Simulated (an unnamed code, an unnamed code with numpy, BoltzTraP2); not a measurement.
# Band extrema and thermoelectric coefficients of RbCuCl2 (invented, alpha-NaFeO2 type), part 3 of 3

Aim: where do the bands of RbCuCl2 (invented, alpha-NaFeO2 type) have their extrema, how heavy are electrons and holes, and what Seebeck coefficient follows?

unnamed code; DFT LDA, scalar-relativistic, plane waves, PAW.

So far, gap on the ground-state mesh (eV): step 2 (a first look on a coarse mesh) 1.06; step 3 (rough relaxation) 1.36; step 4 (relaxation) 1.36; step 5 (tight relaxation) 1.36; step 7 (effective masses) 1.36.

### 8. Transport from the interpolated bands

Boltzmann transport with one relaxation time: doping only moves the chemical potential, and τ drops out of the Seebeck and Hall coefficients.

This step: DFT LDA, scalar-relativistic, plane waves, PAW (unnamed code with numpy post-processing).

This step gave:

| Item | Value |
| --- | --- |
| hole density-of-states mass at 300 K | 5.89 m_e, all valleys |
| electron density-of-states mass at 300 K | 0.337 m_e, all valleys; rough where light |
| gap used | 1.358 eV |

Rigid bands, constant relaxation time; rows that the mesh does not resolve are left out; y agrees with x. Transport, by row, the first 40 of 47 rows:

| T (K) | doping (cm^-3, + holes) | mu - E_VBM (eV) | S x (uV/K) | S z (uV/K) | sigma/tau x (1/(Ω m s)) | sigma/tau z (1/(Ω m s)) | kappa_e/tau x (W/(m K s)) | kappa_e/tau z (W/(m K s)) | S² sigma/tau x (W/(m K² s)) | S² sigma/tau z (W/(m K² s)) | R_H, B along z (cm³/C) | Lorenz number (1e-8 V²/K²) | conductivity mass (m_e) | minority/majority carriers | mean S with tau ~ 1/DOS (uV/K) |
| --- | --- | --- | --- | --- | --- | --- | --- | --- | --- | --- | --- | --- | --- | --- | --- |
| 300 | -1.00e21 | 2.228 | -11.9 | -10.5 | 5.65e19 | 4.60e19 | 4.13e14 | 3.36e14 | 7.94e9 | 5.07e9 | -0.00625 | 2.44 | 0.532 | 1.30e-38 | -1 |
| 300 | -3.00e20 | 1.799 | -24.2 | -23.1 | 2.13e19 | 1.86e19 | 1.54e14 | 1.35e14 | 1.25e10 | 9.93e9 | -0.0208 | 2.41 | 0.414 | 7.10e-31 | -10.7 |
| 300 | -1.00e20 | 1.58 | -47.5 | -46.7 | 7.88e18 | 7.08e18 | 5.54e13 | 4.97e13 | 1.78e10 | 1.54e10 | -0.0625 | 2.34 | 0.37 | 1.00e-26 | -27.4 |
| 300 | -3.00e19 | 1.456 | -97.8 | -96.8 | 2.49e18 | 2.27e18 | 1.61e13 | 1.46e13 | 2.38e10 | 2.13e10 | -0.208 | 2.15 | 0.35 | 4.20e-24 | -66.8 |
| 300 | -1.00e19 | 1.394 | -168.4 | -167.3 | 8.42e17 | 7.75e17 | 5.02e12 | 4.59e12 | 2.39e10 | 2.17e10 | -0.624 | 1.98 | 0.344 | 1.30e-22 | -129.5 |
| 300 | -3.00e18 | 1.351 | -262.1 | -261 | 2.54e17 | 2.34e17 | 1.44e12 | 1.32e12 | 1.74e10 | 1.60e10 | -2.08 | 1.89 | 0.342 | 2.40e-21 | -218 |
| 300 | -1.00e18 | 1.319 | -353.6 | -352.5 | 8.48e16 | 7.83e16 | 4.74e11 | 4.35e11 | 1.06e10 | 9.73e9 | -6.24 | 1.86 | 0.341 | 2.50e-20 | -307.6 |
| 300 | -1.00e17 | 1.258 | -550.6 | -549.5 | 8.48e15 | 7.84e15 | 4.71e10 | 4.32e10 | 2.57e9 | 2.37e9 | -62.4 | 1.85 | 0.341 | 2.70e-18 | -503.7 |
| 300 | 1.00e17 | 0.2116 | 936 | 916 | 1.24e15 | 3.17e14 | 6.91e9 | 1.71e9 | 1.09e9 | 2.66e8 | 73.6 | 1.85 | 3.02 | 2.70e-18 | 836.8 |
| 300 | 1.00e18 | 0.152 | 737.6 | 717.6 | 1.24e16 | 3.16e15 | 6.90e10 | 1.71e10 | 6.74e9 | 1.63e9 | 7.36 | 1.85 | 3.02 | 2.70e-20 | 638.4 |
| 300 | 3.00e18 | 0.1236 | 643.1 | 623.1 | 3.72e16 | 9.49e15 | 2.07e11 | 5.14e10 | 1.54e10 | 3.68e9 | 2.45 | 1.85 | 3.03 | 3.00e-21 | 543.8 |
| 300 | 1.00e19 | 0.0923 | 539.6 | 519.7 | 1.24e17 | 3.15e16 | 6.89e11 | 1.71e11 | 3.60e10 | 8.52e9 | 0.736 | 1.85 | 3.03 | 2.70e-22 | 440.3 |
| 300 | 3.00e19 | 0.0636 | 445.9 | 426 | 3.69e17 | 9.39e16 | 2.06e12 | 5.11e11 | 7.34e10 | 1.71e10 | 0.245 | 1.85 | 3.05 | 2.90e-23 | 346.3 |
| 300 | 1.00e20 | 0.0314 | 345.2 | 325.8 | 1.21e18 | 3.05e17 | 6.75e12 | 1.67e12 | 1.45e11 | 3.24e10 | 0.0737 | 1.85 | 3.09 | 2.50e-24 | 244.9 |
| 300 | 3.00e20 | 0 | 258.5 | 240.4 | 3.50e18 | 8.58e17 | 1.94e13 | 4.80e12 | 2.34e11 | 4.96e10 | 0.0246 | 1.85 | 3.23 | 2.50e-25 | 156.5 |
| 300 | 1.00e21 | -0.0391 | 176 | 161.6 | 1.04e19 | 2.40e18 | 5.54e13 | 1.38e13 | 3.21e11 | 6.27e10 | 0.00738 | 1.8 | 3.65 | 1.70e-26 | 71.4 |
| 600 | -1.00e21 | 2.223 | -23.5 | -20.9 | 5.62e19 | 4.57e19 | 8.11e14 | 6.57e14 | 3.11e10 | 1.99e10 | -0.00626 | 2.4 | 0.535 | 3.90e-19 | -2.3 |
| 600 | -3.00e20 | 1.793 | -48 | -45.8 | 2.12e19 | 1.84e19 | 2.96e14 | 2.56e14 | 4.86e10 | 3.87e10 | -0.0209 | 2.33 | 0.418 | 5.40e-15 | -22.4 |
| 600 | -1.00e20 | 1.57 | -90.9 | -89.3 | 7.77e18 | 6.96e18 | 1.01e14 | 8.98e13 | 6.42e10 | 5.54e10 | -0.0625 | 2.16 | 0.376 | 1.20e-12 | -57 |
| 600 | -3.00e19 | 1.433 | -165.6 | -163.9 | 2.43e18 | 2.21e18 | 2.89e13 | 2.59e13 | 6.67e10 | 5.93e10 | -0.208 | 1.97 | 0.359 | 5.70e-11 | -123.2 |
| 600 | -1.00e19 | 1.353 | -249.9 | -248.2 | 8.21e17 | 7.49e17 | 9.32e12 | 8.39e12 | 5.13e10 | 4.61e10 | -0.625 | 1.88 | 0.353 | 8.10e-10 | -203.6 |
| 600 | -3.00e18 | 1.282 | -349.8 | -348.1 | 2.48e17 | 2.26e17 | 2.75e12 | 2.48e12 | 3.03e10 | 2.74e10 | -2.08 | 1.85 | 0.352 | 1.10e-8 | -301.6 |
| 600 | -1.00e18 | 1.222 | -443.3 | -441.6 | 8.26e16 | 7.55e16 | 9.13e11 | 8.23e11 | 1.62e10 | 1.47e10 | -6.25 | 1.83 | 0.351 | 1.00e-7 | -394.5 |
| 600 | -1.00e17 | 1.102 | -641.2 | -639.5 | 8.27e15 | 7.56e15 | 9.11e10 | 8.22e10 | 3.40e9 | 3.09e9 | -62.5 | 1.83 | 0.351 | 1.00e-5 | -592.1 |
| 600 | 1.00e17 | 0.5082 | 1041 | 1046 | 6.84e14 | 1.63e14 | 4.38e9 | 1.70e9 | 7.42e8 | 1.78e8 | 90 | 1.14 | 5.52 | 1.00e-5 | 913.3 |
| 600 | 1.00e18 | 0.3891 | 843.4 | 849.1 | 6.84e15 | 1.62e15 | 4.02e10 | 1.37e10 | 4.86e9 | 1.17e9 | 9.01 | 1.02 | 5.52 | 1.00e-7 | 758.1 |
| 600 | 3.00e18 | 0.3323 | 748.7 | 754.5 | 2.05e16 | 4.87e15 | 1.20e11 | 4.09e10 | 1.15e10 | 2.77e9 | 3 | 1.02 | 5.53 | 1.10e-8 | 663.7 |
| 600 | 1.00e19 | 0.27 | 645 | 650.8 | 6.83e16 | 1.62e16 | 4.01e11 | 1.36e11 | 2.84e10 | 6.88e9 | 0.901 | 1.02 | 5.53 | 1.00e-9 | 560.1 |
| 600 | 3.00e19 | 0.2131 | 550.4 | 556.4 | 2.05e17 | 4.86e16 | 1.20e12 | 4.08e11 | 6.20e10 | 1.50e10 | 0.3 | 1.02 | 5.54 | 1.10e-10 | 465.6 |
| 600 | 1.00e20 | 0.1505 | 447.1 | 453.3 | 6.78e17 | 1.61e17 | 3.97e12 | 1.35e12 | 1.36e11 | 3.31e10 | 0.0901 | 1.02 | 5.57 | 1.00e-11 | 362.5 |
| 600 | 3.00e20 | 0.0926 | 353.5 | 360.6 | 2.00e18 | 4.74e17 | 1.17e13 | 3.98e12 | 2.50e11 | 6.16e10 | 0.03 | 1.02 | 5.67 | 1.10e-12 | 269.6 |
| 600 | 1.00e21 | 0.0269 | 253.2 | 263 | 6.32e18 | 1.49e18 | 3.65e13 | 1.25e13 | 4.05e11 | 1.03e11 | 0.00895 | 1.01 | 5.98 | 9.30e-14 | 171.8 |
| 900 | -3.00e20 | 1.783 | -70.9 | -67.7 | 2.08e19 | 1.81e19 | 4.19e14 | 3.59e14 | 1.05e11 | 8.30e10 | -0.0209 | 2.22 | 0.424 | 1.50e-9 | -35.2 |
| 900 | -1.00e20 | 1.552 | -127.4 | -124.9 | 7.60e18 | 6.77e18 | 1.40e14 | 1.23e14 | 1.23e11 | 1.06e11 | -0.0627 | 2.04 | 0.385 | 8.80e-8 | -84.8 |
| 900 | -3.00e19 | 1.396 | -212.7 | -210.3 | 2.37e18 | 2.13e18 | 4.07e13 | 3.60e13 | 1.07e11 | 9.43e10 | -0.209 | 1.9 | 0.369 | 2.20e-6 | -164.6 |
| 900 | -1.00e19 | 1.292 | -301.3 | -299 | 7.98e17 | 7.21e17 | 1.33e13 | 1.18e13 | 7.24e10 | 6.45e10 | -0.626 | 1.85 | 0.365 | 2.50e-5 | -251 |
| 900 | -3.00e18 | 1.192 | -402.8 | -400.5 | 2.40e17 | 2.18e17 | 3.99e12 | 3.53e12 | 3.90e10 | 3.49e10 | -2.09 | 1.83 | 0.363 | 3.00e-4 | -351.6 |
| 900 | -1.00e18 | 1.105 | -496.4 | -494.2 | 8.04e16 | 7.28e16 | 1.37e12 | 1.19e12 | 1.98e10 | 1.78e10 | -6.24 | 1.86 | 0.363 | 0.0028 | -445.1 |
| 900 | -1.00e17 | 0.9412 | -657.5 | -669.3 | 9.98e15 | 8.96e15 | 4.93e11 | 2.29e11 | 4.31e9 | 4.02e9 | -49.8 | 4.67 | - | 0.19 | -625.4 |
| 900 | 1.00e17 | 0.8112 | -385 | -671.9 | 2.41e15 | 1.82e15 | 1.40e12 | 4.49e11 | 3.57e8 | 8.20e8 | -156 | 54.4 | - | 0.19 | -766.4 |

Mean of the diagonal. Table of Seebeck coefficient by p-type doping:

| p-type doping (cm^-3) | 300 K (μV/K) | 600 K (μV/K) | 900 K (μV/K) |
| --- | --- | --- | --- |
| 1.0e17 | 929 | 1043 | -481 |
| 1.0e18 | 731 | 845 | 730 |
| 3.0e18 | 636 | 751 | 772 |
| 1.0e19 | 533 | 647 | 685 |
| 3.0e19 | 439 | 552 | 592 |
| 1.0e20 | 339 | 449 | 489 |
| 3.0e20 | 252 | 356 | 394 |
| 1.0e21 | 171 | 256 | 291 |

The density of states has structure finer than the step of the table below, so its rows give means over 0.2 eV, whole bins alone (the curve runs from -1.5 to 2.84 eV). Peaks (eV: height): -1.08: 28.5, -0.92: 47.3, -0.28: 25.3, -0.16: 19.3.

Density of states against energy, zero at the valence-band maximum; means over each step:

| energy (eV) | density of states (states/eV/cell) |
| --- | --- |
| -1.4 | 0 |
| -1.2 | 3.40 |
| -1.0 | 19.4 |
| -0.8 | 7.21 |
| -0.6 | 0 |
| -0.4 | 3.91 |
| -0.2 | 14.8 |
| 0.0 | 1.27 |
| 0.2 | 0 |
| 0.4 | 0 |
| 0.6 | 0 |
| 0.8 | 0 |
| 1.0 | 0 |
| 1.2 | 0 |
| 1.4 | 0.0210 |
| 1.6 | 0.0633 |
| 1.8 | 0.0980 |
| 2.0 | 0.137 |
| 2.2 | 0.183 |
| 2.4 | 0.242 |
| 2.6 | 0.323 |

Settings: bands on 18×18×18 points, 3242 star functions (5 a point), sums on 120×120×120; no shift of the gap.

The thermal density-of-states mass of electrons, 0.34 mₑ, agrees with 0.33 mₑ from the curvature and the valley count.

### 9. BoltzTraP2

A public code on the same bands checks the own sums.

This step: DFT LDA, scalar-relativistic, plane waves, PAW; rigid bands, constant relaxation time (BoltzTraP2 26.3.1).

Run with:

```console
$ btp2 -vv -n 2 interpolate -m 10 -e -0.1 -E 0.1 boltztrap.boltztrap
$ btp2 -vv -n 2 integrate interpolation.bt2 300:801:250
```

Numbers of over 12 decimals in the logs are rounded to 6 here.

The program printed:

```text
[... loader messages cut ...]
INFO    │ successfully loaded a VASP calculation
INFO    │ Fermi energy: 0.297413
INFO    │ Number of independent second-order linear response tensors: 2
INFO    │ Nvalence (before BANDANA) = 42.0
INFO    │ BANDANA output
INFO    │ 16 0.229063 0.234803 True
INFO    │ 17 0.231333 0.240616 True
INFO    │ 18 0.237862 0.241254 True
INFO    │ 19 0.257335 0.272458 True
INFO    │ 20 0.260852 0.272458 True
INFO    │ 21 0.322366 0.425046 True
INFO    │ 22 0.378678 0.442592 True
INFO    │ 23 0.396442 0.475605 True
INFO    │ Nvalence (after BANDANA chops off low and high lying bands) = 10.0
INFO    │ there are 580 irreducible k points in the input
INFO    │ 5800 irreducible k points have been requested
INFO    │ 12 unique rotations
INFO    │ 69600 total k points in the sphere
INFO    │ 6045 irreducible k points have been generated
INFO    │ the interpolation took 1.9 s
INFO    │ about to save the results to <dir>
INFO    │ saving the results took 0.227 s
INFO    │ successfully loaded a BT2 calculation
INFO    │ Fermi energy: 0.297413
INFO    │ sucessfully loaded interpolation.bt2
INFO    │ rebuilding the bands took 1.59 s
INFO    │ computing the DOS took 1.13 s
INFO    │ smoothing the DOS took 0.000481 s
INFO    │ Temperatures: [300. 550. 800.]
INFO    │ Fermi level from DFT: 0.297413
INFO    │ Refined Fermi level: 0.297435
INFO    │ Intrinsic chemical potential for each T: [0.29743498 0.29743498 0.29743498]
INFO    │ Chemical potentials: [0.25256832 0.2530431  0.25351788 0.25399265 0.25446743 0.25494221
INFO    │  ...
INFO    │ computing the FD moments took 0.0936 s
INFO    │ trace output file: interpolation.trace
INFO    │ conductivity/seebeck output file: interpolation.condtens
INFO    │ Hall coefficient output file: interpolation.halltens
INFO    │ JSON output file: interpolation.btj
```

Elapsed: 8 s, on 2 threads of Arm Neoverse V2, shared host; peak memory 1.1 GiB; 10 s of CPU time.

Resolved: 1.6 or more steps of the interpolation mesh to the thermal or Fermi wavevector, and some 400 points in the thermal shell; interpolated between the rows of .condtens and .halltens to the stated doping; y agrees with x. Transport, by row:

| T (K) | doping (cm^-3, + holes) | mu - E_VBM (eV) | S x (uV/K) | S z (uV/K) | sigma/tau x (1/(Ω m s)) | sigma/tau z (1/(Ω m s)) | kappa_e/tau x (W/(m K s)) | kappa_e/tau z (W/(m K s)) | R_H xyz, B along z (cm³/C) | resolved by the mesh |
| --- | --- | --- | --- | --- | --- | --- | --- | --- | --- | --- |
| 300 | -1.00e21 | 2.228 | -9.4 | -11.6 | 5.57e19 | 4.57e19 | 4.19e14 | 3.36e14 | -0.00634 | yes |
| 300 | -3.00e20 | 1.799 | -22.6 | -23.5 | 2.12e19 | 1.87e19 | 1.56e14 | 1.34e14 | -0.021 | yes |
| 300 | -1.00e20 | 1.58 | -47.5 | -46 | 7.84e18 | 7.03e18 | 5.58e13 | 5.03e13 | -0.0628 | yes |
| 300 | -3.00e19 | 1.456 | -98.4 | -97.9 | 2.51e18 | 2.30e18 | 1.61e13 | 1.46e13 | -0.206 | yes |
| 300 | -1.00e19 | 1.395 | -169.3 | -167.7 | 8.46e17 | 7.76e17 | 5.06e12 | 4.69e12 | -0.622 | no |
| 300 | -1.00e18 | 1.32 | -353.8 | -350.4 | 8.52e16 | 7.95e16 | 4.79e11 | 4.49e11 | -6.21 | yes |
| 300 | 1.00e18 | 0.1523 | 736.8 | 716.8 | 1.23e16 | 3.16e15 | 6.97e10 | 1.72e10 | 7.38 | yes |
| 300 | 1.00e19 | 0.0927 | 538.9 | 518.9 | 1.23e17 | 3.15e16 | 6.97e11 | 1.72e11 | 0.738 | yes |
| 300 | 3.00e19 | 0.0639 | 445.2 | 425.3 | 3.67e17 | 9.38e16 | 2.08e12 | 5.14e11 | 0.246 | yes |
| 300 | 1.00e20 | 0.0316 | 344.8 | 325.3 | 1.21e18 | 3.05e17 | 6.80e12 | 1.68e12 | 0.0738 | yes |
| 300 | 3.00e20 | 2.00e-4 | 258.5 | 240 | 3.47e18 | 8.57e17 | 1.94e13 | 4.81e12 | 0.0246 | yes |
| 300 | 1.00e21 | -0.039 | 176.4 | 161.5 | 1.03e19 | 2.40e18 | 5.52e13 | 1.38e13 | 0.00738 | yes |
| 550 | -1.00e21 | 2.224 | -21.3 | -19.6 | 5.61e19 | 4.56e19 | 7.48e14 | 6.05e14 | -0.00628 | yes |
| 550 | -3.00e20 | 1.794 | -44.1 | -42.2 | 2.12e19 | 1.85e19 | 2.74e14 | 2.37e14 | -0.0209 | yes |
| 550 | -1.00e20 | 1.572 | -84.2 | -82.7 | 7.79e18 | 6.98e18 | 9.43e13 | 8.40e13 | -0.0625 | yes |
| 550 | -3.00e19 | 1.439 | -156.3 | -154.7 | 2.46e18 | 2.23e18 | 2.68e13 | 2.41e13 | -0.207 | yes |
| 550 | -1.00e19 | 1.362 | -239.7 | -237.9 | 8.29e17 | 7.57e17 | 8.63e12 | 7.81e12 | -0.621 | yes |
| 550 | -1.00e18 | 1.241 | -432.4 | -430.2 | 8.34e16 | 7.65e16 | 8.44e11 | 7.68e11 | -6.22 | yes |
| 550 | 1.00e18 | 0.3475 | 833.2 | 834.8 | 7.42e15 | 1.76e15 | 4.44e10 | 1.45e10 | 8.73 | yes |
| 550 | 1.00e19 | 0.2383 | 634.8 | 636.5 | 7.42e16 | 1.76e16 | 4.44e11 | 1.45e11 | 0.873 | yes |
| 550 | 3.00e19 | 0.1861 | 540.3 | 542.1 | 2.22e17 | 5.26e16 | 1.33e12 | 4.35e11 | 0.291 | yes |
| 550 | 1.00e20 | 0.1286 | 437.2 | 439.3 | 7.35e17 | 1.74e17 | 4.39e12 | 1.44e12 | 0.0873 | yes |
| 550 | 3.00e20 | 0.0754 | 344 | 347.1 | 2.17e18 | 5.10e17 | 1.28e13 | 4.23e12 | 0.0291 | yes |
| 550 | 1.00e21 | 0.0145 | 244.8 | 251.1 | 6.80e18 | 1.59e18 | 3.97e13 | 1.32e13 | 0.00867 | yes |
| 800 | -1.00e21 | 2.219 | -31.3 | -28 | 5.58e19 | 4.53e19 | 1.06e15 | 8.55e14 | -0.00629 | yes |
| 800 | -3.00e20 | 1.786 | -63.4 | -60.6 | 2.10e19 | 1.82e19 | 3.80e14 | 3.27e14 | -0.0209 | yes |
| 800 | -1.00e20 | 1.559 | -116 | -113.8 | 7.67e18 | 6.84e18 | 1.28e14 | 1.13e14 | -0.0625 | yes |
| 800 | -3.00e19 | 1.411 | -198.6 | -196.4 | 2.40e18 | 2.16e18 | 3.69e13 | 3.28e13 | -0.208 | yes |
| 800 | -1.00e19 | 1.314 | -286.4 | -284.1 | 8.09e17 | 7.34e17 | 1.20e13 | 1.07e13 | -0.623 | yes |
| 800 | -1.00e18 | 1.146 | -481.4 | -479.1 | 8.14e16 | 7.39e16 | 1.19e12 | 1.06e12 | -6.23 | yes |
| 800 | 1.00e18 | 0.561 | 864 | 860.9 | 5.14e15 | 1.28e15 | 8.55e10 | 6.29e10 | 9.66 | yes |
| 800 | 1.00e19 | 0.4022 | 672.4 | 687.5 | 5.12e16 | 1.26e16 | 2.82e11 | 1.06e11 | 1 | yes |
| 800 | 3.00e19 | 0.3264 | 577.8 | 593.1 | 1.53e17 | 3.78e16 | 8.31e11 | 3.06e11 | 0.335 | yes |
| 800 | 1.00e20 | 0.2431 | 474.2 | 489.7 | 5.09e17 | 1.26e17 | 2.75e12 | 1.01e12 | 0.1 | yes |
| 800 | 3.00e20 | 0.1665 | 379.9 | 395.8 | 1.51e18 | 3.73e17 | 8.16e12 | 2.99e12 | 0.0335 | yes |
| 800 | 1.00e21 | 0.0806 | 277.1 | 294.6 | 4.84e18 | 1.20e18 | 2.60e13 | 9.55e12 | 0.01 | yes |

Where its mesh resolves the carriers it lies within 2 µV/K of the own sums, in the mean over directions.

### 10. A request that does not fit

In this try the input is made faulty on purpose, to show what that does.

An input tried on the way.

This step: DFT LDA, scalar-relativistic, plane waves, PAW (unnamed code).

input.yaml reads:

```yaml
crystal:
  lattice:
    - [1.927779309, 1.1130040664, 6.6967036778]
    - [-1.927779309, 1.1130040664, 6.6967036778]
    - [0.0, -2.2260076425, 6.6967037593]
  atoms:
    - { symbol: Rb, position: [1.0, 0.0, 0.0] }
    - { symbol: Cu, position: [0.5, 0.5, 0.5] }
    - { symbol: Cl, position: [0.2266582618, 0.2266582618, 0.2266582618] }
    - { symbol: Cl, position: [0.7733417382, 0.7733417382, 0.7733417382] }
kpoints:
  mp_grid: { grid: [10, 10, 10] }
hamiltonian:
  xc: lda
scf:
  occupations: { method: fixed }
output:
  forces: true
  stress: true
  eigenvalues: true
phonons:
  supercell: [2, 2, 2]
  carrier_mobility: { mesh: [33, 33, 33] }
```

Run with:

```console
$ dft run input.yaml --threads 2 --pin off --max-ram 5120MiB --backend cpu --events-out ev --progress --plain --runs-dir out
```

The program printed:

```text
Error: invalid value for `phonons.carrier_mobility.mesh`: [33, 33, 33] has a division that is odd or under 6; the run checks its convergence on every second point of the mesh, which must leave 3 or more along each axis but a sheet's normal: use [34, 34, 34]
```

Run time: 0.12 s. Hardware: 2 threads; peak memory 0.1 GiB.

The program refused the input before any cycle.

The program's message: “Error: invalid value for `phonons.carrier_mobility.mesh`: [33, 33, 33] has a division that is odd or under 6; the run checks its convergence on every second point of the mesh, which must leave 3 or mo …”

The fault put into the input: an odd carrier mesh; the run halves it to check convergence, so it must be even.

### 11. Another input tried

In this try the input is made faulty on purpose, to show what that does.

input.yaml, as its differences from that of step 10:

```diff
@@ -21,3 +21,3 @@
 phonons:
-  supercell: [2, 2, 2]
-  carrier_mobility: { mesh: [33, 33, 33] }
+  electrical_resistivity: { temperatures: [300] }
+  qmesh: [2, 2, 2]
```

The program printed:

```text
Error: phonons.electrical_resistivity with scf.occupations: <method: fixed | width below 1e-15 eV> — under fixed occupations no state is partly filled, and the resistivity is of the states about the Fermi level of a metal; use a smeared scf.occupations method, or remove phonons.electrical_resistivity
```

The job ended after 0.02 s (2 threads; peak memory 0.031 GiB).

The input was rejected at the start.

The program's message: “Error: phonons.electrical_resistivity with scf.occupations: <method: fixed | width below 1e-15 eV> — under fixed occupations no state is partly filled, and the resistivity is of the states about the F …”

The fault put into the input: a metal's resistivity asked of a crystal with a gap.

### 12. Results

* gap: 1.358 eV, indirect
* valence-band maximum: T
* conduction-band minimum: Γ
* electron masses (mₑ): 0.323, 0.323, 0.346
* hole masses along [100], from the top branch down (mₑ): 2.57, 0.717
* hole masses along [001], from the top branch down (mₑ): 4.22, 4.22
* Seebeck coefficient at 300 K, n-type 1e19 cm⁻³ (x, y, z): -168, -168, -167 µV/K
* Seebeck coefficient at 300 K, p-type 1e19 cm⁻³ (x, y, z): 540, 540, 520 µV/K

In words: RbCuCl2 (invented, alpha-NaFeO2 type) has an indirect gap of 1.36 eV at this level, from T to Γ, with conductivity masses of 0.33 mₑ (from the curvature) for electrons and 3.0 mₑ (thermal average) for holes. The conduction valley is nearly isotropic. The valence top is 2-fold degenerate, so holes have several branches whose masses depend on direction. At 1e20 cm⁻³ and 300 K the power factor over τ is larger for holes, by a factor of 6.3; equal relaxation times are assumed, which favours heavy bands. At low doping and high temperature, carriers excited across this gap cut the Seebeck coefficient and raise the Lorenz number. BoltzTraP2 and the finer own interpolation differ by 1 µV/K in the median over 11 shared points, 1 at most. Between 1e17 and 1e18 cm⁻³ the Seebeck coefficient of holes falls by 198 µV/K, the (k/e) ln 10 = 198 µV/K a decade of a non-degenerate gas. Semilocal functionals usually give gaps that are too small, and light masses that are too light along with them. Spin–orbit coupling is left out, which can shift and split bands of the heavier elements. The structure was built on a prototype and is not known to exist; its stability against other structures was not tested. A zone-centre mode is imaginary: this structure is unstable and would distort. An elastic constant combination is negative: this structure is mechanically unstable.

[Launcher and loader lines and one remark on files are left out of these logs.]

[Logs are printed without paths, hosts, clocks, repeated set-up lines and the standing remarks that a program may print on its own settings, such as how far it seeks lower states.]

[Hosts, paths, dates, database ids (printed as entryN), source tags and the programs' standing remarks are cut or masked in the printed files.]
